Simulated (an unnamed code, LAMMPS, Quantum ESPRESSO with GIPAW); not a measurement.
# P4AlNa3Li3F9O10: 17O MQMAS, from peak positions to sites

The model is a fluorophosphate glass of 30 atoms, P4AlNa3Li3F9O10, relaxed by DFT; shifts by GIPAW (PBE, against liquid water), field gradients by PAW. The triple-quantum MAS spectrum is simulated at 20 T (115.5 MHz, spin 5/2), sheared, with both axes in ppm so that δ_F1 = δ_iso − (10/17) δ_QIS and the centre of gravity δ_F2 = δ_iso + δ_QIS.

```
ridge  atoms  δ_F1 (ppm)  δ_F2 (ppm)
    1      1      159.26      115.22
    2      1      149.89       82.85
    3      1      144.90       83.83
    4      1      139.95       88.44
    5      1      119.16       82.22
    6      1      100.24       69.89
    7      1       91.98       71.89
    8      1       89.37       59.05
    9      1       88.93       61.19
   10      1       87.96       66.59
```

**Question.** Find δ_iso and P_Q for each ridge.

δ_iso = (17 δ_F1 + 10 δ_F2) / 27 and δ_QIS = (17/27)(δ_F2 − δ_F1) = −6000 (P_Q/ν0)² ppm, with P_Q = |C_Q| (1 + η²/3)^½.

| ridge | δ_iso (ppm) | P_Q (MHz) | surroundings in the model | mean bond (Å) | bridge angle (°) |
| --- | --- | --- | --- | --- | --- |
| 1 | 143.0 | 7.85 | bridging P-O-P | 1.696 | 125 |
| 2 | 125.1 | 9.69 | bridging P-O-P | 1.624 | 141 |
| 3 | 122.3 | 9.25 | bridging P-O-P | 1.615 | 130 |
| 4 | 120.9 | 8.49 | bridging P-O-P | 1.631 | 122 |
| 5 | 105.5 | 7.19 | non-bridging P-O | 1.506 | - |
| 6 | 89.0 | 6.52 | bridging Al-O-P | 1.714 | 138 |
| 7 | 84.5 | 5.30 | non-bridging P-O | 1.490 | - |
| 8 | 78.1 | 6.51 | bridging Al-O-P | 1.725 | 135 |
| 9 | 78.7 | 6.23 | bridging Al-O-P | 1.732 | 129 |
| 10 | 80.0 | 5.47 | non-bridging P-O | 1.485 | - |

The last columns come from the model and can't be read from the spectrum alone. Sites with P_Q over about 8 MHz are hard to excite and would be weak in a measured spectrum. By surroundings the 17O shifts are bridging P-O-P: 120.9 to 143.0; non-bridging P-O: 80.0 to 105.5; bridging Al-O-P: 78.1 to 89.0 ppm. A cell this small, quenched at 10 K/ps, samples local units but gives no reliable shares of them. In tests on four oxide crystals this set-up gave field gradients 4 to 9 % above those of a second PAW code at oxygen, and 6 % below at Al in corundum. The k mesh (2×2×2, shifted) is coarse and was not converged for this cell. The reference line of 17O has a scatter of 5.0 ppm.

Wall times in the study that this comes from, which may hold more runs than are used here (PBE, Na3Li3AlP4O10F9, 30 atoms, k-mesh 2×2×2), on shared hosts:

| program | run | cutoff | hardware | wall time |
| --- | --- | --- | --- | --- |
| unnamed code | SCF and fields at the nuclei | 420 eV | 4 threads of Arm Neoverse V1 | 15 s |

Each time is that of one step. Some steps read the files of earlier runs, which need not all be listed here.

[Logs are printed without paths, hosts, clocks, repeated set-up lines and the standing remarks that a program may print on its own settings, such as how far it seeks lower states.]

[Hosts, paths, dates, database ids (printed as entryN), source tags and the programs' standing remarks are cut or masked in the printed files.]

[Where a shifted k mesh is named, it is that of the shielding runs; field gradients and relaxations by the unnamed code can have run on the unshifted mesh.]

[This study's Quantum ESPRESSO runs used a patched development version (8.0dev).]
